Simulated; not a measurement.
## Pb(111) film of 3 layers: lattice stability ahead of a resistivity run

The plan: relax Pb(111) film of 3 layers, check its phonons, and, if the lattice is stable, compute its Eliashberg function and ρ(T).

Method: DFT PBE, scalar-relativistic, plane waves, PAW.

**1. The structure**

The cell holds 3 atoms: 3 Pb. Cell: a = 3.500 Å, b = 3.500 Å, c = 16.716 Å, α = 90.0°, β = 90.0°, γ = 120.0°. It derives from Pb. Vacuum lies along c.

**2. Relaxing cell and atoms**

Lattice constant and positions set the bands and the force constants, so the cell is relaxed first.

Input file input.yaml:

```yaml
crystal:
  lattice:
    - [3.50018, 0.0, 0.0]
    - [-1.75009, 3.03124, 0.0]
    - [0.0, 0.0, 16.71577]
  atoms:
    - { symbol: Pb, position: [0.0, 0.0, 0.32903066] }
    - { symbol: Pb, position: [0.33333333, 0.66666667, 0.5] }
    - { symbol: Pb, position: [0.66666667, 0.33333333, 0.67096934] }
  periodic: [true, true, false]
kpoints:
  mp_grid: { grid: [9, 9, 1] }
hamiltonian:
  xc: pbe
scf:
  occupations: { method: gaussian, width: 0.1 }
output:
  forces: true
  stress: true
  eigenvalues: true
  write_density: true
  write_potential: true
  elf: true
  volumetric_format: npy
relax:
  adjacent_minimum: "off"
  f_tol: 0.005
  max_steps: 80
  cell: { stress_2d_tol: 0.02 }
```

The run is started by

```console
dft run input.yaml --threads 4 --pin off --max-ram 16384MiB --backend cpu --events-out ev --progress --plain --runs-dir out
```

Numbers of over 12 decimals in the logs are rounded to 6 here.

What it wrote:

```text
Warning: crystal.periodic: the lattice vector that does not repeat stood 0.000° off the slab's normal, 16.716 Å along it as the deck builds it. The run solves the slab on a vector along the normal, 35.232 Å long, with every atom where it was (on the deck's vector they left 11.00 Å outside them, and the widest stretch free of ions among them is 2.86 Å). A fractional position that the run reports is one of the run's ce [...]
crystal.periodic: the lattice vector that does not repeat stood 0.000° off the slab's normal, 16.716 Å along it as the deck builds it. The run solves the slab on a vector along the normal, 35.232 Å long, with every atom where it was (on the deck's vector they left 11.00 Å outside them, and the widest stretch free of ions among them is 2.86 Å). A fractional position that the run reports is one of the run's cell, which [...]
Engine: dft, aarch64-unknown-linux-gnu
Pseudopotentials: kind: paw
Pseudopotential: Pb, paw, valence charge 14, recommended cutoff 420 eV (normal), Pb.paw
Functional definition: PBE
  parameter kappa = 0.804
  parameter beta = 0.066725
  exchange = pbe_x(kappa = kappa, mu = beta*pi^2/3)
  correlation = pbe_c(beta = beta)
Crystal: 3 atoms, lattice volume = 373.803 Å³
Basis set: ecut = 420 eV, 7287 PW (Γ), exchange–correlation on 48×48×480 points (8 copies of the dense FFT grid, shifted against one another)
Bands: 26, of which v1, the nominal top of the filled ones, is band 21 counted from 1 (20 counted from 0)
Symmetry: 12 space group operations
Space group: P-3m1 (ITA 164), of the structure as read, at distance tolerance 7.2e-5 Å
k-points: 12 of 81
Non-local potential: Pb, projectors of the file, l = 0: 2, l = 1: 2, l = 2: 2, l = 3: 2
PAW form: soft (Blöchl's): semilocal exchange-correlation on the pseudo side does not see the compensation charge
PAW one-centre angular grid: Pb, 590 points (default); XC on 64 Gauss nodes
Initial density: superposition of atomic densities (neutral atoms: chi_scale 0, normalization atom), corrected by the library's trained network
Initial wavefunctions: pseudopotential atomic-orbital guess
Functional: x = pbe(κ = 0.804, μ = 0.219515), c = pbe(β = 0.066725)
SCF iter   1: F=—  HF=-35718.839610 eV  |F-HF|=—  |Δ(HF+E_count)|=         —  Δρ=1.54e-3  dr2=3.43e-2  ethr=1.77e-3  ⟨swp⟩=12.6  Hψ=2208  notcnv=0
preconditioner: auto → LDOS  [insulator: Δε(μ)=0.259 eV  Ē_g=15.901 eV  σ=0.100 eV  W_gap=0.70  n_scr=20 (ndim 8)  ℏωp=12.4 eV  f_vac=0.708  D(μ)=2.31/eV (n_scr^D=10)  ε∞_Penn≈1.6  β→1.0]
SCF iter   2: F=—  HF=-35718.831069 eV  |F-HF|=—  |Δ(HF+E_count)|=   8.54e-3  Δρ=6.76e-4  dr2=5.86e-3  ethr=8.16e-5  ⟨swp⟩=3.6  Hψ=762  notcnv=0  defer=7
SCF iter   3: F=—  HF=-35718.831127 eV  |F-HF|=—  |Δ(HF+E_count)|=   5.88e-5  Δρ=2.81e-4  dr2=6.73e-4  ethr=1.39e-5  ⟨swp⟩=3.4  Hψ=669  notcnv=0  defer=7
SCF iter   4: F=—  HF=-35718.831068 eV  |F-HF|=—  |Δ(HF+E_count)|=   5.98e-5  Δρ=2.10e-4  dr2=3.69e-4  ethr=1.60e-6  ⟨swp⟩=3.1  Hψ=754  notcnv=0  defer=7
SCF iter   5: F=—  HF=-35718.830989 eV  |F-HF|=—  |Δ(HF+E_count)|=   7.84e-5  Δρ=3.95e-5  dr2=1.45e-5  ethr=8.78e-7  ⟨swp⟩=2.2  Hψ=568  notcnv=0  defer=7
SCF iter   6: F=—  HF=-35718.831024 eV  |F-HF|=—  |Δ(HF+E_count)|=   3.45e-5  Δρ=1.93e-5  dr2=4.18e-6  ethr=3.44e-8  ⟨swp⟩=2.9  Hψ=687  notcnv=0  defer=7
SCF iter   7: F=—  HF=-35718.831024 eV  |F-HF|=—  |Δ(HF+E_count)|=   1.19e-8  Δρ=4.96e-6  dr2=1.42e-7  ethr=9.96e-9  ⟨swp⟩=3.2  Hψ=685  notcnv=0  defer=7
SCF iter   8: F=-35718.831024 eV  HF=-35718.831024 eV  |F-HF|=1.37e-8  |Δ(HF+E_count)|=   2.88e-7  Δρ=1.03e-6  dr2=6.36e-9  ethr=2.38e-10  ⟨swp⟩=22.3  Hψ=3578  notcnv=0
SCF 1 converged in 8 iterations: F = -35718.831024 eV  dr2 = 6.36e-9
  greatest PAW one-centre occupation: 0.979 electrons in one spin orbital (limit 2), on the Pb atom at site 2 (counted from 0), in its partial waves of l = 2
relax step   1: F+E_penalty+E_count = -35718.83102402 eV  Δ(F+E_penalty+E_count) = +0.000e0 eV  max|allowed force component| = 4.597e-2 eV/Å  Δτ_max = 0.0000 Å  P = -0.562 N/m  Ω = 373.803 Å³  fix = [c, alpha, beta]  reactions: c -0.000 N/m  (8 SCF iters, dr2 threshold 1.00e-7 eV, accepted)
Crystal: 3 atoms, lattice volume = 370.470 Å³
Basis set: ecut = 420 eV, 7227 PW (Γ), exchange–correlation on 48×48×480 points (8 copies of the dense FFT grid, shifted against one another)
Initial density: handed on by an earlier stage of this run
Initial wavefunctions: those handed on with the density
iter 1 solved again at ethr=1.43e-6 eV; its pass at ethr=3.10e-3 eV (dr2=6.00e-4 eV) is discarded
SCF iter   1: F=—  HF=-35718.835692 eV  |F-HF|=—  |Δ(HF+E_count)|=         —  Δρ=2.66e-4  dr2=4.10e-4  ethr=1.43e-6  ⟨swp⟩=4.1  Hψ=2477  notcnv=0
preconditioner: auto → LDOS  [insulator: Δε(μ)=0.220 eV  Ē_g=15.941 eV  σ=0.100 eV  W_gap=0.69  n_scr=20 (ndim 8)  ℏωp=12.5 eV  f_vac=0.703  D(μ)=2.27/eV (n_scr^D=10)  ε∞_Penn≈1.6  β→1.0]
SCF iter   2: F=—  HF=-35718.835641 eV  |F-HF|=—  |Δ(HF+E_count)|=   5.13e-5  Δρ=9.68e-5  dr2=1.21e-4  ethr=9.77e-7  ⟨swp⟩=2.8  Hψ=586  notcnv=0
SCF iter   3: F=—  HF=-35718.835677 eV  |F-HF|=—  |Δ(HF+E_count)|=   3.69e-5  Δρ=7.77e-5  dr2=2.63e-5  ethr=2.87e-7  ⟨swp⟩=3.0  Hψ=656  notcnv=0
SCF iter   4: F=—  HF=-35718.835671 eV  |F-HF|=—  |Δ(HF+E_count)|=   6.18e-6  Δρ=1.26e-5  dr2=1.53e-6  ethr=6.26e-8  ⟨swp⟩=3.2  Hψ=743  notcnv=0
iter 5 did not close the SCF: its close was put off until two iterations running show no level that it waits for move by more than its bar (scf_convergence_deferred on its scf_iter line)
SCF iter   5: F=-35718.835672 eV  HF=-35718.835672 eV  |F-HF|=5.57e-8  |Δ(HF+E_count)|=   3.40e-7  Δρ=3.99e-6  dr2=7.38e-8  ethr=7.14e-10  ⟨swp⟩=21.1  Hψ=3790  notcnv=0
iter 6 did not close the SCF: its close was put off until two iterations running show no level that it waits for move by more than its bar (scf_convergence_deferred on its scf_iter line)
SCF iter   6: F=-35718.835672 eV  HF=-35718.835672 eV  |F-HF|=1.32e-8  |Δ(HF+E_count)|=   7.07e-8  Δρ=9.85e-7  dr2=8.55e-9  ethr=1.76e-10  ⟨swp⟩=10.9  Hψ=2809  notcnv=0
SCF iter   7: F=-35718.835672 eV  HF=-35718.835672 eV  |F-HF|=1.46e-9  |Δ(HF+E_count)|=   1.45e-8  Δρ=2.70e-7  dr2=8.72e-10  ethr=2.04e-11  ⟨swp⟩=9.5  Hψ=2418  notcnv=0
SCF 2 converged in 7 iterations: F = -35718.835672 eV  dr2 = 8.72e-10
relax step   2: F+E_penalty+E_count = -35718.83567163 eV  Δ(F+E_penalty+E_count) = -4.648e-3 eV  max|allowed force component| = 1.178e-2 eV/Å  Δτ_max = 0.0303 Å  P = -0.357 N/m  Ω = 370.470 Å³  energy of the carried Pulay correction = +1.173e-4 eV  fix = [c, alpha, beta]  reactions: c -0.000 N/m  (7 SCF iters, dr2 threshold 3.00e-7 eV, accepted)
Crystal: 3 atoms, lattice volume = 365.786 Å³
Basis set: ecut = 420 eV, 7095 PW (Γ), exchange–correlation on 48×48×480 points (8 copies of the dense FFT grid, shifted against one another)
iter 1 solved again at ethr=6.83e-7 eV; its pass at ethr=3.10e-3 eV (dr2=2.87e-4 eV) is discarded
SCF iter   1: F=—  HF=-35718.836929 eV  |F-HF|=—  |Δ(HF+E_count)|=         —  Δρ=1.92e-4  dr2=2.30e-4  ethr=6.83e-7  ⟨swp⟩=5.6  Hψ=2752  notcnv=0
preconditioner: auto → LDOS  [insulator: Δε(μ)=0.237 eV  Ē_g=15.971 eV  σ=0.100 eV  W_gap=0.68  n_scr=20 (ndim 8)  ℏωp=12.6 eV  f_vac=0.702  D(μ)=2.17/eV (n_scr^D=10)  ε∞_Penn≈1.6  β→1.0]
SCF iter   2: F=—  HF=-35718.836870 eV  |F-HF|=—  |Δ(HF+E_count)|=   5.87e-5  Δρ=8.61e-5  dr2=4.71e-5  ethr=5.48e-7  ⟨swp⟩=2.7  Hψ=603  notcnv=0
SCF iter   3: F=—  HF=-35718.836899 eV  |F-HF|=—  |Δ(HF+E_count)|=   2.82e-5  Δρ=5.46e-5  dr2=1.64e-5  ethr=1.12e-7  ⟨swp⟩=3.0  Hψ=711  notcnv=0
SCF iter   4: F=—  HF=-35718.836896 eV  |F-HF|=—  |Δ(HF+E_count)|=   2.62e-6  Δρ=9.96e-6  dr2=8.12e-7  ethr=3.90e-8  ⟨swp⟩=2.7  Hψ=668  notcnv=0
SCF iter   5: F=—  HF=-35718.836896 eV  |F-HF|=—  |Δ(HF+E_count)|=   2.15e-7  Δρ=4.21e-6  dr2=2.17e-7  ethr=3.07e-10  ⟨swp⟩=21.8  Hψ=3785  notcnv=0
iter 6 did not close the SCF: its close was put off until two iterations running show no level that it waits for move by more than its bar (scf_convergence_deferred on its scf_iter line)
SCF iter   6: F=-35718.836896 eV  HF=-35718.836896 eV  |F-HF|=2.30e-8  |Δ(HF+E_count)|=   9.92e-9  Δρ=1.28e-6  dr2=4.08e-8  ethr=3.07e-10  ⟨swp⟩=13.7  Hψ=2767  notcnv=0
SCF iter   7: F=-35718.836896 eV  HF=-35718.836896 eV  |F-HF|=1.69e-9  |Δ(HF+E_count)|=   2.41e-9  Δρ=2.76e-7  dr2=1.14e-9  ethr=9.71e-11  ⟨swp⟩=10.3  Hψ=2561  notcnv=0
SCF 3 converged in 7 iterations: F = -35718.836896 eV  dr2 = 1.14e-9
  greatest PAW one-centre occupation: 0.978 electrons in one spin orbital (limit 2), on the Pb atom at site 2 (counted from 0), in its partial waves of l = 2
relax step   3: F+E_penalty+E_count = -35718.83689616 eV  Δ(F+E_penalty+E_count) = -1.225e-3 eV  max|allowed force component| = 7.485e-3 eV/Å  Δτ_max = 0.0159 Å  P = +0.190 N/m  Ω = 365.786 Å³  energy of the carried Pulay correction = +2.852e-4 eV  fix = [c, alpha, beta]  reactions: c +0.000 N/m  (7 SCF iters, dr2 threshold 1.29e-7 eV, accepted)
[...]
relax step   4: F+E_penalty+E_count = -35718.83705206 eV  Δ(F+E_penalty+E_count) = -1.559e-4 eV  max|allowed force component| = 5.463e-3 eV/Å  Δτ_max = 0.0032 Å  P = -0.028 N/m  Ω = 367.186 Å³  energy of the carried Pulay correction = +2.346e-4 eV  fix = [c, alpha, beta]  reactions: c -0.000 N/m  (5 SCF iters, dr2 threshold 3.65e-8 eV, accepted)
[...]
relax step   5: F+E_penalty+E_count = -35718.83707243 eV  Δ(F+E_penalty+E_count) = -2.037e-5 eV  max|allowed force component| = 2.206e-4 eV/Å  Δτ_max = 0.0029 Å  P = +0.001 N/m  Ω = 367.103 Å³  energy of the carried Pulay correction = +2.376e-4 eV  fix = [c, alpha, beta]  reactions: c +0.000 N/m  (5 SCF iters, dr2 threshold 1.87e-9 eV, accepted)
Initial wavefunctions: pseudopotential atomic-orbital guess (no wavefunctions were taken with the density)
iter 1 solved again at ethr=2.71e-7 eV; its pass at ethr=3.10e-3 eV (dr2=1.14e-4 eV) is discarded
SCF iter   1: F=—  HF=-35718.836802 eV  |F-HF|=—  |Δ(HF+E_count)|=         —  Δρ=1.39e-5  dr2=1.32e-7  ethr=2.71e-7  ⟨swp⟩=5.9  Hψ=3542  notcnv=0
SCF iter   2: F=—  HF=-35718.836833 eV  |F-HF|=—  |Δ(HF+E_count)|=   3.05e-5  Δρ=2.85e-6  dr2=2.25e-8  ethr=3.13e-10  ⟨swp⟩=4.3  Hψ=981  notcnv=0
SCF iter   3: F=—  HF=-35718.836833 eV  |F-HF|=—  |Δ(HF+E_count)|=   4.34e-9  Δρ=1.04e-6  dr2=3.00e-9  ethr=5.35e-11  ⟨swp⟩=2.9  Hψ=616  notcnv=0
SCF iter   4: F=—  HF=-35718.836833 eV  |F-HF|=—  |Δ(HF+E_count)|=  6.62e-10  Δρ=2.24e-7  dr2=1.43e-10  ethr=7.13e-12  ⟨swp⟩=3.6  Hψ=856  notcnv=0
SCF iter   5: F=—  HF=-35718.836833 eV  |F-HF|=—  |Δ(HF+E_count)|=  5.09e-10  Δρ=4.97e-8  dr2=9.08e-12  ethr=1.00e-12  ⟨swp⟩=2.2  Hψ=570  notcnv=0
SCF iter   6: F=—  HF=-35718.836833 eV  |F-HF|=—  |Δ(HF+E_count)|=  1.09e-10  Δρ=1.34e-8  dr2=2.54e-12  ethr=1.00e-12  ⟨swp⟩=16.0  Hψ=2606  notcnv=0
SCF iter   7: F=-35718.836833 eV  HF=-35718.836833 eV  |F-HF|=1.46e-11  |Δ(HF+E_count)|=  2.18e-11  Δρ=3.74e-9  dr2=3.61e-13  ethr=1.00e-12  ⟨swp⟩=6.3  Hψ=1498  notcnv=0
SCF 6 converged in 7 iterations: F = -35718.836833 eV  dr2 = 3.61e-13
relax step   6: F+E_penalty+E_count = -35718.83683278 eV  Δ(F+E_penalty+E_count) = +2.397e-4 eV  max|allowed force component| = 2.193e-4 eV/Å  Δτ_max = 0.0000 Å  P = -0.000 N/m  Ω = 367.103 Å³  fix = [c, alpha, beta]  reactions: c -0.000 N/m  stress off target by 2.10e-4 N/m on what of the cell is left free  SCF on the basis re-selected at this cell (its energy is not comparable with the rows above)  (7 SCF iters)
basis re-selected at this cell: Δ(F+E_penalty+E_count) = +2.397e-4 eV, ΔP = -0.001 N/m vs the last step (what re-selecting the basis moved, of the pressure what is left beyond the Pulay correction that the steps carried, after the strain that the cell walked since its last selection, with what the two solves' SCF thresholds leave and, on support functions, any second-order correction that the steps lacked; it is no m [...]
SCF converged after 7 iterations
Free energy (F): -35718.836833 eV
Harris-Foulkes:  -35718.836833 eV  (|F-HF|=1.46e-11)
Internal energy: -35718.825969 eV  (E = F + TS)
E sigma→0 (E₀):  -35718.831401 eV
Entropy (-TS):   -0.010864 eV (-3.621 meV/atom)
Fermi energy:    -4.026360 eV
--- Per-component energies (eV) ---
  E_band       = -736.589504
  E_kinetic    = 865.033608
  E_local      = -95319.217242  (includes V_loc(G=0)·N_el)
  E_nonlocal   = 1048.584850
  E_hartree    = 47034.513684
  E_xc         = -661.068733
  E_vxc        = -395.733802  (∫ρ·V_xc dr)
  E_paw        = -31216.707944  (= ΣΔE_a)
  E_vpaw       = -1004.284274  (= ΣTr[D̂ρ^β])
  E_aug_tail   = 0.000141  (compensation charges beyond the density's cutoff)
  E_ewald      = 42530.035668
  E_smearing   = -0.010864  (= −TS)
  E_closure    = 0.000000  (closes the sum)
  Σ components = -35718.836833   (vs F -35718.836833, Δ=0.00e0)
--- Forces (eV/Å), atoms counted from 1 ---
  atom   1  Pb    -0.00000000    -0.00000000    -0.00021935
  atom   2  Pb     0.00000000     0.00000000     0.00000000
  atom   3  Pb     0.00000000     0.00000000     0.00021935
  max |Σ_I F_I| component: 3.47e-18 eV/Å
--- 2D stress c σ (N/m, compression-positive) ---
       -0.000210       0.000000      -0.000000
        0.000000      -0.000210      -0.000000
       -0.000000      -0.000000      -0.000000
  P = ½ c Tr σ = -0.0002 N/m
--- Band table (eV; the first three rows and the last of 12) ---
  k-point 0: bands = [... 17 lower, -12.9749, -7.1896, -4.6730, -1.7444 (-1.7445°), -0.4111 (-0.4234°), 0.0914 (-0.0278°), 0.8167, 1.2136, ... 1 higher]
  k-point 1: bands = [... 17 lower, -12.7903, -6.9537, -4.4854, -1.6083 (-1.6083°), -0.2291 (-0.2397°), 0.1175 (0.0963°), 0.2973 (0.2037°?), 0.9103, ... 1 higher]
  k-point 2: bands = [... 17 lower, -12.2481, -6.2783, -4.0946, -2.8464, -2.2233, -1.1061 (-1.1061°), -0.6844 (-0.6845°), 0.2626, ... 1 higher]
  k-point 11: bands = [... 17 lower, -10.9314, -6.0534, -6.0534, -5.9258, -4.8812, -4.6226, -4.6226, -1.4830, ... 1 higher]
  ° read free of the cell's end (the report's vacuum.weakly_bound_levels)
  °? not known for the slab's own: over its row's bound_up_to_ev there, or no deeper under its free states than its continued_xc_part_ev in size
--- Relaxed structure (5 steps of the walk, 5 accepted, 1 SCFs on fresh bases) ---
  F+E_penalty+E_count = -35718.83683278 eV   max|allowed force component| = 2.193e-4 eV/Å   (the final SCF, on the basis selected at the relaxed cell)
  cell:  # Å, volume = 367.1026 Å³
    - [3.468667, 0, 0]
    - [-1.734334, 3.003954, 0]
    - [0, 0, 35.231537]
  atoms:
    - { symbol: Pb, position: [0, 0, 0.154791] }
    - { symbol: Pb, position: [0.333333, 0.666667, 0.237227] }
    - { symbol: Pb, position: [0.666667, 0.333333, 0.319664] }
```

Run time: 18 s. Hardware: 4 threads of Arm Neoverse V1, shared host; peak memory 0.7 GiB.

The steps of the relaxation:

```
step  energy less that of the first step (eV)  largest force component (eV/Å)  volume (Å³)
   1                                   0.0000                          0.0460       373.80
   2                                  -0.0046                          0.0118       370.47
   3                                  -0.0059                          0.0075       365.79
   4                                  -0.0060                          0.0055       367.19
   5                                  -0.0060                          0.0002       367.10
  6*                                  -0.0058                          0.0002       367.10
```

Relaxation steps marked * repeat the geometry before them on a plane-wave basis chosen anew for their cell, so energy and pressure can jump there.

Forces are held to the 12 operations that the run works with; a distortion that breaks them can't arise in this run.

```
cell as run  before  after  change
      a (Å)   3.500  3.469  -0.9 %
      b (Å)   3.500  3.469  -0.9 %
```

The atoms that moved most (Å, along periodic axes as changes of fractional coordinates times the final cell, across vacuum about the mean position):

```
atom     dx     dy      dz  length
 Pb3  0.000  0.000   0.046   0.046
 Pb1  0.000  0.000  -0.046   0.046
```

Final coordinates:

```
Pb
1.0
     3.46867    0.00000    0.00000
    -1.73433    3.00395    0.00000
     0.00000    0.00000   35.23154
Pb
3
Direct
  0.00000 0.00000 0.15479
  0.33333 0.66667 0.23723
  0.66667 0.33333 0.31966
```

This step gave:

| Property | Result |
| --- | --- |
| metallic on mesh | yes |
| gap on the k-mesh | 0 eV |

Valence density in the ca plane at fractional y = 0.333, with atoms of Pb within 0.2 Å of it. It is the smooth field of the valence electrons, not physical close to the nuclei.

Ten steps, logarithmic in the rise over the least value, from '0' (0.00 × 1e0 e/Å³) to '9' (8.65 × 1e0 e/Å³), each cell a mean:
```
00000000000112222111122221123455421000000000
00000000000011111111111111125788642100000000
00000000000011111100111111136899752100000000
00000000000011111111111111135899742100000000
00000000000011221111112211124677531000000000
00000000000122332111223321112344321000000000
00000000000123443211234432111222110000000000
00000000000123443212234432111111110000000000
00000000000123332211233322112233211000000000
```
Columns run along c (16.0 Å, from fractional 0.01 to 0.46 of the cell), rows up along a (3.5 Å). Atoms in or near the plane, at fractional coordinates: Pb at (0.32, 0.67).

ELF in the ca plane at fractional y = 0.333, with atoms of Pb within 0.2 Å of it. It is the smooth field of the valence electrons, not physical close to the nuclei.

Ten even steps from '0' (0.00) to '9' (0.45), each cell a mean:
```
00000000124677766544567765567888998742100000
00000000123455554333345555578633899863100000
00000000112344443322233445678300599973100000
00000000112344444322234455678401699963100000
00000000123566665433456655568867999852100000
00000001235777776544677775456788887531000000
00000001246888887655788876444566654321000000
00000001246888887655788876444455543211000000
00000001236788877645678876445677776421000000
```
Columns run along c (16.0 Å, from fractional 0.01 to 0.46 of the cell), rows up along a (3.5 Å). Atoms in or near the plane, at fractional coordinates: Pb at (0.32, 0.67).

Electrostatic potential energy in the ca plane at fractional y = 0.333, with atoms of Pb within 0.2 Å of it. With pseudopotentials it is smooth inside the atoms' cores, unlike the true potential.

Ten even steps from '0' (-40 eV) to '9' (0 eV), each cell a mean:
```
99999999999998888999988889987412589999999999
99999999999999999999999999983000058999999999
99999999999999999999999999971022038999999999
99999999999999999999999999972010048999999999
99999999999999889999998899985100278999999999
99999999999988778999887789998755789999999999
99999999999987567899875678999888999999999999
99999999999986457899864578999999999999999999
99999999999987678899876788998878899999999999
```
Columns run along c (16.0 Å, from fractional 0.01 to 0.46 of the cell; values clipped at the 3rd and 97th percentile), rows up along a (3.5 Å). Atoms in or near the plane, at fractional coordinates: Pb at (0.32, 0.67).

The relaxation ends with a largest force component of 2.2e-4 eV/Å.

[end of part 1 of 3]

[Logs are printed without paths, hosts, clocks, repeated set-up lines and the standing remarks that a program may print on its own settings, such as how far it seeks lower states.]

[Hosts, paths, dates, database ids (printed as entryN), source tags and the programs' standing remarks are cut or masked in the printed files.]
